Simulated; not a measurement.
**Cu(111) / 3 layers Ni(111) / Cu(111): resistance against film thickness**

How does the resistance across the layers grow with the film in Cu(111) / 3 layers Ni(111) / Cu(111)?

Method: plane-wave DFT, PBE, PAW files, collinear spin; ballistic transport by layer matching (Landauer), zero bias; PAW set soft_1.

### Step 1. Set-up

The cell holds 12 atoms: 9 Cu and 3 Ni. Its edges and angles: a = 2.556 Å, b = 2.556 Å, c = 24.584 Å, α = 90.0°, β = 90.0°, γ = 120.0°. It derives from Cu and Ni. Regions: lead, 9 atoms (9 Cu); films, 3 atoms (3 Ni). The structure is stacked along c, and the current runs across the ab planes.

### Step 2. With 3 layers

The film is laid into the lead at the lead's in-plane lattice, and the cell closes on the lead's own image. The mesh across the current, 32×32, is finer than the density's, because channels open and close sharply across the zone. Energies from -1 to 1 eV in steps of 0.036 eV cover the slope of the Fermi function at 300 K, so the program can form a conductance.

File input.yaml:

```yaml
crystal:
  lattice:
    - [2.5561627297, 0.0, 0.0]
    - [-1.2780813649, 2.2137018601, 0.0]
    - [0.0, 0.0, 24.5843284446]
  atoms:
    - { symbol: Cu, position: [0.0, 0.0, 0.0424477352] }
    - { symbol: Cu, position: [0.3333333333, 0.6666666667, 0.1273432057] }
    - { symbol: Cu, position: [0.6666666667, 0.3333333333, 0.2122386761] }
    - { symbol: Cu, position: [0.0, 0.0, 0.2971341466] }
    - { symbol: Ni, position: [0.3333333333, 0.6666666667, 0.3789053428], spin: 1.0 }
    - { symbol: Ni, position: [0.6666666667, 0.3333333333, 0.4575522648], spin: 1.0 }
    - { symbol: Ni, position: [0.0, 0.0, 0.5361991867], spin: 1.0 }
    - { symbol: Cu, position: [0.3333333333, 0.6666666667, 0.617970383] }
    - { symbol: Cu, position: [0.6666666667, 0.3333333333, 0.7028658534] }
    - { symbol: Cu, position: [0.0, 0.0, 0.7877613239] }
    - { symbol: Cu, position: [0.3333333333, 0.6666666667, 0.8726567943] }
    - { symbol: Cu, position: [0.6666666667, 0.3333333333, 0.9575522648] }
magnetization:
  spin_polarized: true
kpoints:
  mp_grid: { grid: [17, 17, 1] }
hamiltonian:
  xc: pbe
  pseudopotentials: { kind: paw, paw: { folder: soft_1 } }
scf:
  occupations: { method: fermi_dirac, width: 0.1 }
output:
  transmission: { leads: [[0, 1]], kmesh: [32, 32], e_range: [-1.0, 1.0], de: 0.036 }
  write_potential: true
  write_density: true
  volumetric_format: npy
  elf: true
```

Started as:

```sh
$ dft run input.yaml --threads 4 --pin off --max-ram 8192MiB --backend cpu --events-out ev --progress --plain --runs-dir out
```

Numbers of over 12 decimals in the logs are rounded to 6 here.

The log of the run:

```text
Engine: dft, aarch64-unknown-linux-gnu
Pseudopotentials: kind: paw
Pseudopotential: Cu, paw, valence charge 19, recommended cutoff 420 eV (normal), soft_1/Cu.paw
Pseudopotential: Ni, paw, valence charge 18, recommended cutoff 420 eV (normal), soft_1/Ni.paw
Functional definition: PBE
  parameter kappa = 0.804
  parameter beta = 0.066725
  exchange = pbe_x(kappa = kappa, mu = beta*pi^2/3)
  correlation = pbe_c(beta = beta)
Crystal: 12 atoms, lattice volume = 139.112 Å³
Basis set: ecut = 420 eV, 2789 PW (Γ)
Bands: 137, of which v1, the nominal top of the filled ones, is band 113 counted from 1 (112 counted from 0)
Symmetry: 12 space group operations
Space group: P-3m1 (ITA 164), of the structure as read, at distance tolerance 5.2e-5 Å
Magnetic group: BNS 164.85 (UNI 1315), of the structure as read, at distance tolerance 5.2e-5 Å
k-points: 33 of 289
Non-local potential: Cu, projectors of the file, l = 0: 3, l = 1: 2, l = 2: 3, l = 3: 1
Non-local potential: Ni, projectors of the file, l = 0: 3, l = 1: 2, l = 2: 3, l = 3: 1
PAW form: soft (Blöchl's): semilocal exchange-correlation on the pseudo side does not see the compensation charge
PAW one-centre angular grid: Cu, 590 points (default); XC on 64 Gauss nodes
PAW one-centre angular grid: Ni, 590 points (default); XC on 64 Gauss nodes
Initial density: superposition of atomic densities (chi_scale 0.1, normalization cell)
Starting moments: Σ|m| = 3 μB on 3 of 12 sites
Initial wavefunctions: pseudopotential atomic-orbital guess
Functional: x = pbe(κ = 0.804, μ = 0.219515), c = pbe(β = 0.066725)
SCF iter   1: F=—  HF=-77151.423740 eV  |F-HF|=—  |Δ(HF+E_count)|=         —  Δρ=1.82e-1 (↑1.59e-1 ↓1.82e-1)  dr2=3.81e2  dr2_m=4.84e0  M=0.286 μB ∫|m|=0.374 μB  β_m=0.30  ethr=3.10e-3  ⟨swp⟩=4.7  Hψ=28243  notcnv=0  defer=184
Mixer restart at iter 1: flushing history
preconditioner: auto → Kerker (q_TF=auto, 2.956 Å⁻¹)  [metal: Δε(μ)=0.029 eV  Ē_g=9.287 eV  σ=0.100 eV  W_gap=0.07  n_scr=64 (ndim 8)  ℏωp=35.8 eV  f_vac=0.000  D(μ)=9.91/eV (n_scr^D=130)]
spin=Collinear: Kerker preconditioning applied to the charge; magnetization (m = ρ↑ − ρ↓) channel mixes plain (no charge-response kernel on spin).
SCF iter   2: F=—  HF=-77148.216854 eV  |F-HF|=—  |Δ(HF+E_count)|=    3.21e0  Δρ=3.91e-2 (↑3.91e-2 ↓2.96e-2)  dr2=5.35e1  dr2_m=9.14e-1  M=0.893 μB ∫|m|=1.011 μB  β_m=0.32  ethr=3.10e-3  ⟨swp⟩=2.6  Hψ=18712  notcnv=0  defer=820
SCF iter   3: F=—  HF=-77146.636391 eV  |F-HF|=—  |Δ(HF+E_count)|=    1.58e0  Δρ=6.65e-2 (↑3.94e-2 ↓6.65e-2)  dr2=1.21e2  dr2_m=1.40e0  M=0.282 μB ∫|m|=0.382 μB  β_m=0.33  ethr=3.10e-3  ⟨swp⟩=2.0  Hψ=14216  notcnv=0  defer=850
SCF iter   4: F=—  HF=-77146.230565 eV  |F-HF|=—  |Δ(HF+E_count)|=   4.06e-1  Δρ=2.73e-2 (↑1.51e-2 ↓2.73e-2)  dr2=6.16e1  dr2_m=1.82e-1  M=0.231 μB ∫|m|=0.316 μB  β_m=0.32  ethr=3.10e-3  ⟨swp⟩=2.0  Hψ=10912  notcnv=0  defer=854
SCF iter   5: F=—  HF=-77146.015076 eV  |F-HF|=—  |Δ(HF+E_count)|=   2.15e-1  Δρ=1.44e-2 (↑9.19e-3 ↓1.44e-2)  dr2=2.88e1  dr2_m=3.55e-2  M=0.437 μB ∫|m|=0.524 μB  β_m=0.30  ethr=3.10e-3  ⟨swp⟩=2.0  Hψ=11000  notcnv=0  defer=856
SCF iter   6: F=—  HF=-77145.863489 eV  |F-HF|=—  |Δ(HF+E_count)|=   1.52e-1  Δρ=2.10e-2 (↑1.05e-2 ↓2.10e-2)  dr2=8.56e-1  dr2_m=2.72e-1  M=1.239 μB ∫|m|=1.376 μB  β_m=0.38  ethr=3.10e-3  ⟨swp⟩=2.0  Hψ=9658  notcnv=0  defer=858
SCF iter   7: F=—  HF=-77145.862285 eV  |F-HF|=—  |Δ(HF+E_count)|=   1.20e-3  Δρ=1.60e-2 (↑8.90e-3 ↓1.60e-2)  dr2=5.23e-1  dr2_m=1.47e-1  M=1.362 μB ∫|m|=1.533 μB  β_m=0.33  ethr=3.81e-4  ⟨swp⟩=2.0  Hψ=10928  notcnv=0  defer=849
SCF iter   8: F=—  HF=-77145.840366 eV  |F-HF|=—  |Δ(HF+E_count)|=   2.19e-2  Δρ=8.89e-3 (↑5.38e-3 ↓8.89e-3)  dr2=9.91e-1  dr2_m=5.97e-3  M=1.382 μB ∫|m|=1.623 μB  β_m=0.45  ethr=2.33e-4  ⟨swp⟩=2.3  Hψ=13044  notcnv=0  defer=853
SCF iter   9: F=—  HF=-77145.824762 eV  |F-HF|=—  |Δ(HF+E_count)|=   1.56e-2  Δρ=2.86e-3 (↑2.86e-3 ↓2.54e-3)  dr2=1.57e-2  dr2_m=5.03e-3  M=1.516 μB ∫|m|=1.768 μB  β_m=0.39  ethr=2.33e-4  ⟨swp⟩=2.0  Hψ=10696  notcnv=0  defer=854
[...]
SCF iter  15: F=—  HF=-77145.823818 eV  |F-HF|=—  |Δ(HF+E_count)|=   1.14e-4  Δρ=9.63e-5 (↑5.18e-5 ↓9.63e-5)  dr2=2.93e-5  dr2_m=1.11e-6  M=1.535 μB ∫|m|=1.806 μB  β_m=0.49  ethr=1.79e-7  ⟨swp⟩=2.0  Hψ=13739  notcnv=0  defer=854
SCF iter  16: F=—  HF=-77145.823819 eV  |F-HF|=—  |Δ(HF+E_count)|=   8.21e-7  Δρ=2.73e-5 (↑2.71e-5 ↓2.73e-5)  dr2=7.53e-6  dr2_m=1.27e-7  M=1.536 μB ∫|m|=1.807 μB  β_m=0.50  ethr=1.30e-8  ⟨swp⟩=2.2  Hψ=11303  notcnv=0  defer=854
SCF iter  17: F=—  HF=-77145.823819 eV  |F-HF|=—  |Δ(HF+E_count)|=   1.48e-7  Δρ=3.47e-5 (↑1.64e-5 ↓3.47e-5)  dr2=8.10e-6  dr2_m=2.50e-7  M=1.536 μB ∫|m|=1.807 μB  β_m=0.54  ethr=3.35e-9  ⟨swp⟩=1.8  Hψ=10716  notcnv=0  defer=854
SCF iter  18: F=—  HF=-77145.823819 eV  |F-HF|=—  |Δ(HF+E_count)|=   2.42e-9  Δρ=1.52e-5 (↑1.52e-5 ↓1.52e-5)  dr2=2.37e-6  dr2_m=1.08e-8  M=1.536 μB ∫|m|=1.807 μB  β_m=0.49  ethr=3.35e-9  ⟨swp⟩=2.0  Hψ=10666  notcnv=0  defer=854
SCF iter  19: F=—  HF=-77145.823819 eV  |F-HF|=—  |Δ(HF+E_count)|=   1.33e-7  Δρ=9.87e-6 (↑9.17e-6 ↓9.87e-6)  dr2=1.11e-6  dr2_m=7.41e-10  M=1.536 μB ∫|m|=1.807 μB  β_m=0.44  ethr=1.05e-9  ⟨swp⟩=2.5  Hψ=13285  notcnv=0  defer=854
SCF iter  20: F=—  HF=-77145.823819 eV  |F-HF|=—  |Δ(HF+E_count)|=   7.01e-8  Δρ=6.75e-6 (↑3.90e-6 ↓6.75e-6)  dr2=3.74e-7  dr2_m=1.29e-8  M=1.536 μB ∫|m|=1.807 μB  β_m=0.51  ethr=4.93e-10  ⟨swp⟩=1.4  Hψ=9105  notcnv=0  defer=854
SCF iter  21: F=—  HF=-77145.823819 eV  |F-HF|=—  |Δ(HF+E_count)|=   2.40e-8  Δρ=4.24e-6 (↑2.72e-6 ↓4.24e-6)  dr2=1.20e-7  dr2_m=2.38e-9  M=1.536 μB ∫|m|=1.807 μB  β_m=0.51  ethr=1.66e-10  ⟨swp⟩=2.0  Hψ=10197  notcnv=0  defer=854
SCF iter  22: F=—  HF=-77145.823819 eV  |F-HF|=—  |Δ(HF+E_count)|=   1.79e-9  Δρ=2.14e-6 (↑2.09e-6 ↓2.14e-6)  dr2=3.49e-8  dr2_m=1.85e-10  M=1.536 μB ∫|m|=1.807 μB  β_m=0.56  ethr=5.34e-11  ⟨swp⟩=2.1  Hψ=12110  notcnv=0  defer=854
SCF iter  23: F=—  HF=-77145.823819 eV  |F-HF|=—  |Δ(HF+E_count)|=   9.91e-9  Δρ=7.95e-6 (↑3.47e-6 ↓7.95e-6)  dr2=2.15e-7  dr2_m=8.38e-9  M=1.536 μB ∫|m|=1.807 μB  β_m=0.49  ethr=1.55e-11  ⟨swp⟩=2.0  Hψ=15927  notcnv=0  defer=854
SCF iter  24: F=-77145.823819 eV  HF=-77145.823819 eV  |F-HF|=8.34e-8  |Δ(HF+E_count)|=   8.02e-9  Δρ=3.93e-6 (↑1.74e-6 ↓3.93e-6)  dr2=8.77e-8  dr2_m=2.08e-9  M=1.536 μB ∫|m|=1.807 μB  ethr=1.55e-11  ⟨swp⟩=7.6  Hψ=40589  notcnv=0
SCF 1 converged in 24 iterations: F = -77145.823819 eV  dr2 = 8.77e-8
  greatest PAW one-centre occupation: 1.001 electrons in one spin orbital (limit 2), on the Ni atom at site 5 (counted from 0), in its partial waves of l = 1
transmission: 755 of 7548 steps passed
transmission: 1511 of 7548 steps passed
[...]
transmission: 7548 of 7548 steps passed
SCF converged after 24 iterations
Magnetization: 1.5356 μB (113.2678 up, 111.7322 down)
Absolute magnetization: 1.8132 μB (∫|ρ↑−ρ↓|, with the PAW one-centre terms)
Spin contamination: 0.1019 ħ² per cell (⟨S²⟩ above its minimum at these occupations)
Per-site moments (μB) at R_I (Å): [(0.000972397, 1.054417), (-0.000329868, 1.054417), (-0.00163941, 1.054417), (0.000545945, 1.028710), (0.495526, 1.003346), (0.651805, 1.003346), (0.495526, 1.003346), (0.000545945, 1.028710), (-0.00163941, 1.054417), (-0.000329868, 1.054417), (0.000972397, 1.054417), (0.000266723, 1.054417)]
Free energy (F): -77145.823819 eV
Harris-Foulkes:  -77145.823819 eV  (|F-HF|=8.34e-8)
Internal energy: -77145.566477 eV  (E = F + TS)
E sigma→0 (E₀):  -77145.695148 eV
Entropy (-TS):   -0.257342 eV (-21.445 meV/atom)
Fermi energy:    16.692695 eV
--- Per-component energies (eV) ---
  E_band       = -4176.437980
  E_kinetic    = 3374.074648
  E_local      = -48832.745920  (includes V_loc(G=0)·N_el)
  E_nonlocal   = 7654.491807
  E_hartree    = 21665.803474
  E_xc         = -959.630737
  E_vxc        = -1238.790378  (∫ρ·V_xc dr)
  E_paw        = -21302.746617  (= ΣΔE_a)
  E_vpaw       = -8465.076583  (= ΣTr[D̂ρ^β])
  E_aug_tail   = 0.011507  (compensation charges beyond the density's cutoff)
  E_ewald      = -38744.824637
  E_smearing   = -0.257342  (= −TS)
  E_closure    = 0.000000  (closes the sum)
  Σ components = -77145.823819   (vs F -77145.823819, Δ=0.00e0)
--- Band table (eV; the first three rows and the last of 66) ---
  k-point 0 ↑: bands = [... 109 lower, 15.0161, 15.0313, 15.0313, 15.0372, 15.5101, 15.5101, 15.7409, 15.7409, ... 20 higher]
  k-point 1 ↑: bands = [... 109 lower, 15.0334, 15.0441, 15.3174, 15.4059, 15.4988, 15.5292, 15.7533, 15.8793, ... 20 higher]
  k-point 2 ↑: bands = [... 109 lower, 15.0967, 15.1138, 15.4266, 15.4691, 15.4867, 15.7779, 15.8166, 16.1534, ... 20 higher]
  k-point 32 ↓: bands = [... 109 lower, 19.3951, 19.4693, 19.5629, 19.7501, 19.9628, 20.2114, 20.5093, 20.6525, ... 20 higher]
--- Transmission ---
  basis      : 55 plane waves across, 37 finite elements along
  points     : 102, standing for a mesh of 32 x 32
  filling    : by the input's occupations and mesh, since the crystals that have channels conduct as metals do. If one of these is a semiconductor, that mesh has misplaced its level
  energies   : 56 from -1.000000 to 0.980000 eV about the Fermi level, 0.036000 eV apart; the leads are filled to 0.000000 eV, and channels, transmission and decay are at 0.008000 eV
  crystal 0  : Cu1, at the sites [0, 1], period 2.0871 Å, over 18.78 Å; its Hamiltonian steps by up to 5.5 meV
    offset         : up to 0.0000 Å between an atom of the period and one for which it stands
    filled         : 21.8 meV over the level at which it is neutral
    channels       : 7.880859e-1 up, 7.880859e-1 down
    conductance    : 1.0813e15 S/m² at 300 K; may be off by some 0.0 % by where its bands' edges are placed, 2.9 % from the k-mesh, 0.1 % from the distance to neutral
    slowest decay  : 0.0504 /Å at (0.0938, 0.0000)
  junction   : crystal 0 to crystal 0, -0.70 to 21.80 Å
    transmission   : 6.263108e-1 up, 5.155363e-1 down
    conductance    : 7.9201e14 S/m² at 300 K (8.0187e14 on every other point, 7.9105e14 on every other energy)
    error estimate : 0.1 % from the energy spacing and 0.0 % from band edges of the leads and from resonances (wavevectors taken as independent; lower de), 1.9 % from the k-mesh, 1.6 % from the steps of its leads' Hamiltonians or their offsets (lay more layers), 0.8 % from the distance to neutral
    resistance     : 3.1359e-4 Ω µm² beyond half of each lead's own
```

Elapsed: 2.8 min, on 4 threads of Arm Neoverse V2, shared host; peak memory 1.3 GiB.

The column dr2 measures how far the density is from self-consistency, as an energy; F and HF (Harris–Foulkes) agree once it is small.

Numbers from this step:

```
free energy                                                                : -77145.8238 eV
energy at zero smearing                                                    : -77145.6951 eV
Fermi energy                                                               : 16.69 eV
magnetization                                                              : 1.536 μB
absolute magnetization                                                     : 1.813 μB
cell area                                                                  : 5.659 Å²
step of the lead's potential                                               : 5.5 meV
ballistic conductance of the lead                                          : 1.08e15 S/m²
estimated errors of the lead's conductance                                 : 0, 2.9, 0.1 % (band edges, k-mesh, distance from neutral)
lead conductance per cell                                                  : 0.7897 G₀
conductance of the junction                                                : 7.92e14 S/m²
junction conductance per cell                                              : 0.5784 G₀
estimated errors of the junction's conductance                             : 0.1, 0, 1.9, 1.6, 0.8 % (energy step, band edges, k-mesh, leads' steps, distance from neutral)
area resistance that the stack adds (contact term taken off, spin by spin) : 0.3136 fΩ m²
```

Per spin. Transmission, zone mean against energy, zero at the Fermi level:

```csv
energy (eV),T up,T down
-1.000,0.458,0.267
-0.892,0.539,0.297
-0.820,0.563,0.367
-0.712,0.594,0.430
-0.640,0.576,0.456
-0.532,0.551,0.452
-0.424,0.552,0.506
-0.352,0.579,0.593
-0.244,0.588,0.608
-0.136,0.614,0.601
-0.064,0.622,0.574
0.008,0.626,0.516
0.044,0.630,0.498
0.116,0.655,0.535
0.224,0.660,0.540
0.332,0.666,0.553
0.404,0.679,0.593
0.512,0.698,0.610
0.620,0.698,0.617
0.692,0.699,0.636
0.800,0.710,0.642
0.872,0.721,0.649
0.980,0.728,0.671
```

Per spin. Open channels, zone mean, lead up = lead down against energy, zero at the Fermi level:

```csv
energy (eV),"open channels, zone mean, lead up = lead down"
-1.000,0.647
-0.964,0.671
-0.892,0.671
-0.856,0.677
-0.784,0.688
-0.748,0.712
-0.676,0.724
-0.640,0.724
-0.568,0.735
-0.532,0.735
-0.460,0.741
-0.424,0.741
-0.352,0.765
-0.316,0.782
-0.244,0.794
-0.208,0.782
-0.136,0.782
-0.100,0.782
-0.028,0.788
0.008,0.788
0.080,0.800
0.116,0.812
0.188,0.835
0.224,0.835
0.296,0.823
0.332,0.823
0.404,0.823
0.440,0.817
0.512,0.829
0.548,0.829
0.620,0.817
0.656,0.817
0.728,0.858
0.764,0.847
0.836,0.847
0.872,0.847
0.944,0.847
0.980,0.841
```

Transmission over k1 and k2. At 0.0080 eV from the Fermi level, spin up.

Values, 12 rows by 16 columns, each cell a mean:
```
0.863 0.935 0.809 0.514 0.330 0.405 0.767 0.976 0.921 0.529 0.004 0.000 0.000 0.000 0.003 0.193
0.321 0.972 0.998 0.996 0.995 0.994 0.994 0.996 0.989 0.898 0.153 0.001 0.000 0.000 0.000 0.001
0.046 0.710 0.996 0.990 0.984 0.975 0.974 0.983 0.989 0.995 0.754 0.063 0.000 0.000 0.000 0.000
0.052 0.611 0.995 0.981 0.976 0.980 0.979 0.983 0.981 0.977 0.988 0.834 0.238 0.026 0.000 0.000
0.419 0.916 0.995 0.980 0.967 0.989 0.694 0.443 0.662 0.970 0.970 0.985 0.960 0.713 0.357 0.157
0.930 0.949 0.997 0.989 0.978 0.989 0.452 0.000 0.000 0.393 0.986 0.979 0.989 0.997 0.972 0.889
0.738 0.772 0.957 0.996 0.985 0.975 0.969 0.388 0.000 0.000 0.929 0.976 0.979 0.992 0.999 0.934
0.073 0.037 0.199 0.568 0.946 0.983 0.970 0.977 0.848 0.816 0.986 0.975 0.971 0.987 0.999 0.430
0.002 0.000 0.000 0.012 0.194 0.846 0.989 0.982 0.980 0.972 0.971 0.978 0.981 0.989 0.999 0.114
0.009 0.000 0.000 0.000 0.001 0.128 0.869 0.996 0.992 0.986 0.981 0.984 0.990 0.994 0.999 0.427
0.171 0.000 0.000 0.000 0.000 0.003 0.324 0.977 0.970 0.997 0.947 0.893 0.911 0.983 0.978 0.874
0.805 0.269 0.035 0.003 0.001 0.011 0.150 0.895 0.925 0.800 0.270 0.068 0.102 0.317 0.660 0.914
```
Columns: k1 (b1) from -0.5 to 0.469; rows upwards: k2 (b2) from -0.5 to 0.469.

Open channels over k1 and k2. At 0.0080 eV from the Fermi level, spin up.

Values, 12 rows by 16 columns, each cell a mean:
```
1.00 1.00 1.00 1.00 1.00 1.00 1.00 1.00 1.00 1.00 0.31 0.00 0.00 0.00 0.19 0.69
1.00 1.00 1.00 1.00 1.00 1.00 1.00 1.00 1.00 1.00 0.75 0.06 0.00 0.00 0.00 0.06
1.00 1.00 1.00 1.00 1.00 1.00 1.00 1.00 1.00 1.00 1.00 0.88 0.19 0.00 0.00 0.00
1.00 1.00 1.00 1.00 1.00 1.00 1.00 1.00 1.00 1.00 1.00 1.00 1.00 0.44 0.00 0.00
1.00 1.00 1.00 1.00 1.00 1.00 0.75 0.50 0.69 1.00 1.00 1.00 1.00 1.00 0.88 0.69
1.00 1.00 1.00 1.00 1.00 1.00 0.50 0.00 0.00 0.44 1.00 1.00 1.00 1.00 1.00 1.00
1.00 1.00 1.00 1.00 1.00 1.00 1.00 0.44 0.00 0.00 1.00 1.00 1.00 1.00 1.00 1.00
0.75 0.31 0.69 1.00 1.00 1.00 1.00 1.00 0.88 0.88 1.00 1.00 1.00 1.00 1.00 1.00
0.50 0.00 0.00 0.44 1.00 1.00 1.00 1.00 1.00 1.00 1.00 1.00 1.00 1.00 1.00 1.00
0.50 0.00 0.00 0.00 0.19 0.88 1.00 1.00 1.00 1.00 1.00 1.00 1.00 1.00 1.00 1.00
0.75 0.00 0.00 0.00 0.00 0.06 0.94 1.00 1.00 1.00 1.00 1.00 1.00 1.00 1.00 1.00
1.00 0.75 0.38 0.38 0.38 0.38 0.88 1.00 1.00 1.00 1.00 1.00 1.00 1.00 1.00 1.00
```
Columns: k1 (b1) from -0.5 to 0.469; rows upwards: k2 (b2) from -0.5 to 0.469.

Transmission over k1 and k2. At 0.0080 eV from the Fermi level, spin down.

Ten even steps from '_' (0.000) to '@' (0.992), each cell a mean:
```
__==__==++****************++--::==____..________________________
__..**%%##@@==++++++++++++==%%%%**++..__________________________
..==##%%@@@@@@@@@@@@##%%@@@@@@@@@@%%##==::______________________
::++##++@@@@@@@@@@@@****%%@@@@@@@@@@@@==**==..__________________
--**##==@@@@@@@@@@@@@@++++%%@@@@@@@@@@%%****++--________________
--**##++@@@@@@@@@@@@@@##::--@@@@@@@@@@@@@@##****==..____________
::**##++%%**%%%%@@@@%%@@**..##@@%%@@@@%%##**##****++::__________
::++##++@@####++==**%%%%%%##==@@%%@@%%--==****@@##****--________
__==##--@@@@@@%%++::::**@@::..::..@@++__::++%%@@@@%%==##--______
__..##@@@@@@@@@@@@@@%%****__________::**%%@@@@@@@@@@@@@@##==____
======%%@@@@@@@@@@@@%%%%%%____________--%%%%%%@@@@@@@@@@@@%%..==
______####@@@@@@@@@@@@@@%%%%..__________%%%%%%@@@@@@@@@@@@%%%%__
____....++%%++@@@@@@@@##--::==**________##++--==##@@@@@@@@++##--
..______..==**++%%@@##++--::%%@@##@@==%%%%%%##----++##%%@@==##++
::________..==****####++**##@@@@%%@@**::%%%%%%@@%%####++@@++##++
--____________::++****%%@@@@@@@@@@@@@@::::%%@@@@@@@@@@@@@@++##**
--______________..==****##@@@@@@@@@@@@##==++@@@@@@@@@@@@@@++##**
::__________________--++**==@@@@@@@@@@@@##**##@@@@@@@@@@@@--##++
::____________________..--**%%@@@@@@@@@@@@##**@@@@@@@@@@@@@@##==
__________________________..--%%%%%%@@==************==@@%%%%%%::
__________________________..____--++++******************++**..::
==______....::::::::::....______**__....::----======----::____::
```
Columns: k1 (b1) from -0.5 to 0.469; rows upwards: k2 (b2) from -0.5 to 0.469.

[end of part 1 of 2]

[Logs are printed without paths, hosts, clocks, repeated set-up lines and the standing remarks that a program may print on its own settings, such as how far it seeks lower states.]

[Hosts, paths, dates, database ids (printed as entryN), source tags and the programs' standing remarks are cut or masked in the printed files.]
